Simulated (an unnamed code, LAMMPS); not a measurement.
# What went wrong? amorphous Al2O3 (155 atoms)

Program: the unnamed code. The cell: 62 Al and 93 O.

input.yaml reads:

```yaml
crystal:
  lattice:
    - [12.4819, 0.0, 0.0]
    - [0.0, 12.4819, 0.0]
    - [0.0, 0.0, 12.4819]
  atoms:
    - { symbol: al, position: [0.30669, 0.67141, 0.01968] }
    - { symbol: Al, position: [0.86345, 0.92857, 0.45912] }
    - { symbol: Al, position: [0.18981, 0.59319, 0.81292] }
    - { symbol: Al, position: [0.43655, 0.87144, 0.52953] }
    - { symbol: Al, position: [0.02913, 0.76076, 0.6926] }
    - { symbol: Al, position: [0.56347, 0.35111, 0.94566] }
    - { symbol: Al, position: [0.94434, 0.85261, 0.90468] }
    - { symbol: Al, position: [0.05765, 0.57047, 0.47701] }
    - { symbol: Al, position: [0.26615, 0.26121, 0.42547] }
    - { symbol: Al, position: [0.82457, 0.21731, 0.2295] }
    - { symbol: Al, position: [0.42873, 0.92094, 0.26886] }
    - { symbol: Al, position: [0.62018, 0.69063, 0.55753] }
    - { symbol: Al, position: [0.19181, 0.05155, 0.17968] }
    - { symbol: Al, position: [0.20817, 0.21895, 0.97682] }
    - { symbol: Al, position: [0.45393, 0.44377, 0.50152] }
    - { symbol: Al, position: [0.07127, 0.30999, 0.56341] }
    - { symbol: Al, position: [0.32226, 0.01003, 0.96869] }
    - { symbol: Al, position: [0.94127, 0.01663, 0.16559] }
    [... 131 atom lines left out ...]
    - { symbol: O, position: [0.81712, 0.40729, 0.49408] }
    - { symbol: O, position: [0.6978, 0.38048, 0.91464] }
    - { symbol: O, position: [0.59952, 0.36525, 0.23433] }
    - { symbol: O, position: [0.08033, 0.5064, 0.80143] }
    - { symbol: O, position: [0.73971, 0.59828, 0.57925] }
    - { symbol: O, position: [0.32926, 0.15366, 0.93351] }
kpoints:
  mp_grid: { grid: [1, 1, 1] }
hamiltonian:
  xc: pbe
scf:
  occupations: { method: fixed }
  max_iter: 60
output:
  forces: true
```

Started as:

```sh
> dft run input.yaml --threads 4 --pin off --max-ram 8192MiB --backend cpu --events-out ev --progress --plain --runs-dir out
```

What it wrote:

```text
Error: YAML parse error: error: line 7 column 17: `al` is not an element symbol (H … Og, case-exact)
 --> <input>:7:17
  |
5 |     - [0.0, 0.0, 12.4819]
6 |   atoms:
7 |     - { symbol: al, position: [0.30669, 0.67141, 0.01968] }
  |                 ^ `al` is not an element symbol (H … Og, case-exact)
8 |     - { symbol: Al, position: [0.86345, 0.92857, 0.45912] }
9 |     - { symbol: Al, position: [0.18981, 0.59319, 0.81292] }
  |
```

The job ended after 0.02 s (4 threads of Arm Neoverse V2, shared host; peak memory 0.02 GiB).

Q: Name the fault and the fix.

An unknown element: crystal.atoms[0].symbol = "al".

The fix is to type the element's symbol rightly.

The program refused it before any cycle.

[Logs are printed without paths, hosts, clocks, repeated set-up lines and the standing remarks that a program may print on its own settings, such as how far it seeks lower states.]

[Hosts, paths, dates, database ids (printed as entryN), source tags and the programs' standing remarks are cut or masked in the printed files.]
